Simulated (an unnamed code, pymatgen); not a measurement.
# Simulating diffraction from KZn

Aim: the powder lines of KZn, from the structure by a short script. The structure is made up (other elements in a known structure type) and was relaxed with DFT (PBE) in that symmetry; it need not be stable.

Library: pymatgen 2026.9.24; kinematic powder X-ray diffraction, neutral independent atoms without anomalous dispersion, Lorentz-polarisation factor of an unpolarised beam without monochromator. For the neutron runs: kinematic powder neutron diffraction, constant wavelength, bound coherent scattering lengths of natural elements, Lorentz factor 1/(sin² θ cos θ), nuclear scattering alone.

## Run 1: X-rays of λ = 0.5 Å

Contents of sample.cif:

```cif
data_sample
_cell_length_a 4.19835
_cell_length_b 4.19835
_cell_length_c 4.19835
_cell_angle_alpha 90.0000
_cell_angle_beta 90.0000
_cell_angle_gamma 90.0000
_space_group_name_H-M_alt 'Pm-3m'
_space_group_IT_number 221
loop_
_space_group_symop_operation_xyz
  'x,y,z'
  '-x,-y,-z'
  '-y,x,z'
  'y,-x,-z'
  '-x,-y,z'
  'x,y,-z'
  'y,-x,z'
  '-y,x,-z'
  'x,-y,-z'
  '-x,y,z'
  '-y,-x,-z'
  'y,x,z'
  '-x,y,-z'
  'x,-y,z'
  'y,x,-z'
  '-y,-x,z'
  'z,x,y'
  '-z,-x,-y'
  'z,-y,x'
  '-z,y,-x'
  'z,-x,-y'
  '-z,x,y'
  'z,y,-x'
  '-z,-y,x'
  '-z,x,-y'
  'z,-x,y'
  '-z,-y,-x'
  'z,y,x'
  '-z,-x,y'
  'z,x,-y'
  '-z,y,x'
  'z,-y,-x'
  'y,z,x'
  '-y,-z,-x'
  'x,z,-y'
  '-x,-z,y'
  '-y,z,-x'
  'y,-z,x'
  '-x,z,y'
  'x,-z,-y'
  '-y,-z,x'
  'y,z,-x'
  '-x,-z,-y'
  'x,z,y'
  'y,-z,-x'
  '-y,z,x'
  'x,-z,y'
  '-x,z,-y'
loop_
_atom_site_label
_atom_site_type_symbol
_atom_site_fract_x
_atom_site_fract_y
_atom_site_fract_z
_atom_site_occupancy
  Zn1 Zn 0.000000 0.000000 0.000000 1
  K1 K 0.500000 0.500000 0.500000 1
```

File run.py:

```python
from pymatgen.analysis.diffraction.xrd import XRDCalculator
from pymatgen.core import Structure

s = Structure.from_file("sample.cif")
print(s.composition.formula, "|", len(s), "sites | density %.3f g/cm^3" % s.density)
calc = XRDCalculator(wavelength=0.5, debye_waller_factors={"Zn": 0.93, "K": 0.79})
pat = calc.get_pattern(s, two_theta_range=(0, 45))
from math import pi
print("  2theta        Q        d        I  hkl")
for tt, d, i, hkls in zip(pat.x, pat.d_hkls, pat.y, pat.hkls):
    if i >= 2:
        print(f"{tt:8.3f} {2 * pi / d:8.4f} {d:8.4f} {i:8.2f}  " + " ".join("(" + " ".join(map(str, h["hkl"])) + ")x%d" % h["multiplicity"] for h in hkls))
```

```console
$ python run.py
```

```text
K1 Zn1 | 2 sites | density 2.345 g/cm^3
  2theta        Q        d        I  hkl
   6.828   1.4966   4.1983     7.78  (1 0 0)x6
   9.661   2.1165   2.9687   100.00  (1 1 0)x12
  11.840   2.5922   2.4239     2.94  (1 1 1)x8
  13.680   2.9932   2.0992    18.37  (2 0 0)x6
  15.303   3.3465   1.8776     4.46  (2 1 0)x24
  16.774   3.6659   1.7140    38.00  (2 1 1)x24
  19.393   4.2330   1.4843    11.41  (2 2 0)x12
  20.581   4.4898   1.3994     2.09  (3 0 0)x6 (2 2 1)x24
  21.708   4.7326   1.3276    14.92  (3 1 0)x24
  23.809   5.1843   1.2120     3.44  (2 2 2)x8
  25.748   5.5997   1.1221    14.84  (3 2 1)x48
  29.267   6.3495   0.9896     6.27  (3 3 0)x12 (4 1 1)x24
  30.889   6.6929   0.9388     3.24  (4 2 0)x24
  32.437   7.0196   0.8951     2.56  (3 3 2)x24
  33.922   7.3317   0.8570     2.06  (4 2 2)x24
  35.352   7.6311   0.8234     5.02  (5 1 0)x24 (4 3 1)x48
  38.071   8.1971   0.7665     2.29  (5 2 1)x48
```

It took 1.4 s on 4 threads of Arm Neoverse V1 (shared host), peak memory 0.17 GiB.

17 lines are printed; the strongest is 110 at 9.66° (d = 2.969 Å).

## Run 2: neutrons of λ = 2.41 Å

run.py:

```python
from pymatgen.analysis.diffraction.neutron import NDCalculator
from pymatgen.io.cif import CifParser

s = CifParser("sample.cif", occupancy_tolerance=1.01).parse_structures(primitive=False)[0]
print(s.composition.formula, "|", len(s), "sites | density %.3f g/cm^3" % s.density)
calc = NDCalculator(wavelength=2.41, debye_waller_factors={"Zn": 0.28, "K": 0.47})
pat = calc.get_pattern(s, two_theta_range=(10, 90))
print("two_theta,d_spacing,intensity,reflections")
for tt, d, i, hkls in zip(pat.x, pat.d_hkls, pat.y, pat.hkls):
    if i < 1:
        continue
    print(f"{tt:.3f},{d:.4f},{i:.2f}," + " ".join("(" + " ".join(map(str, h["hkl"])) + ")x%d" % h["multiplicity"] for h in hkls))
```

```console
$ python run.py
```

```text
K1 Zn1 | 2 sites | density 2.345 g/cm^3
two_theta,d_spacing,intensity,reflections
33.359,4.1983,4.51,(1 0 0)x6
47.896,2.9687,100.00,(1 1 0)x12
59.620,2.4239,2.22,(1 1 1)x8
70.064,2.0992,27.35,(2 0 0)x6
79.851,1.8776,4.53,(2 1 0)x24
89.344,1.7140,82.30,(2 1 1)x24
```

It took 1.4 s on 4 threads of Arm Neoverse V1, with other jobs on the host, peak memory 0.17 GiB.

6 lines are printed; the strongest is 110 at 47.90° (d = 2.969 Å).

**Reading.** The cell of run 1 is cubic, Pm-3m. In the true structure no condition holds for general hkl: the lattice is primitive. The space group sets no further condition on zones or rows. Absences alone leave P23, Pm-3, P432, P-43m and Pm-3m; intensities must choose among them.

[Logs are printed without paths, hosts, clocks, repeated set-up lines and the standing remarks that a program may print on its own settings, such as how far it seeks lower states.]

[A formula made up here can match a known compound.]
